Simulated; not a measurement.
# Calculated records

```xyz
2
Lattice="0.000 2.999 2.999 2.999 0.000 2.999 2.999 2.999 0.000" Properties=species:S:1:pos:R:3 pbc="T T T" subject="ZrGe (model cell, started as zinc blende): the cell at rest" method="DFT LDA, scalar-relativistic, plane waves, PAW" program="unnamed code" settings_of_one_run="cutoff 420 eV, 12×12×12 k-mesh, Gaussian occupations, smearing width 0.1 eV" cost="3 runs, 13 s in all on 4 threads of Arm Neoverse V1, shared host (the runs of this entry)" notes="The structure was built from a prototype and need not be the compound’s stable phase. The starting cell was built on a prototype and not taken from a measurement, so the phase need not exist." space_group_after_relaxation_within_0p01_a="F-43m" lattice_constant_a="5.999 Å" lattice_constant_b="5.999 Å" lattice_constant_c="5.999 Å" volume_per_atom="27.0 Å³" gap_on_the_k_mesh="0.0331 eV"
Zr    0.000    0.000    0.000
Ge    1.500    1.500    1.500
```

[Logs are printed without paths, hosts, clocks, repeated set-up lines and the standing remarks that a program may print on its own settings, such as how far it seeks lower states.]

[Hosts, paths, dates, database ids (printed as entryN), source tags and the programs' standing remarks are cut or masked in the printed files.]
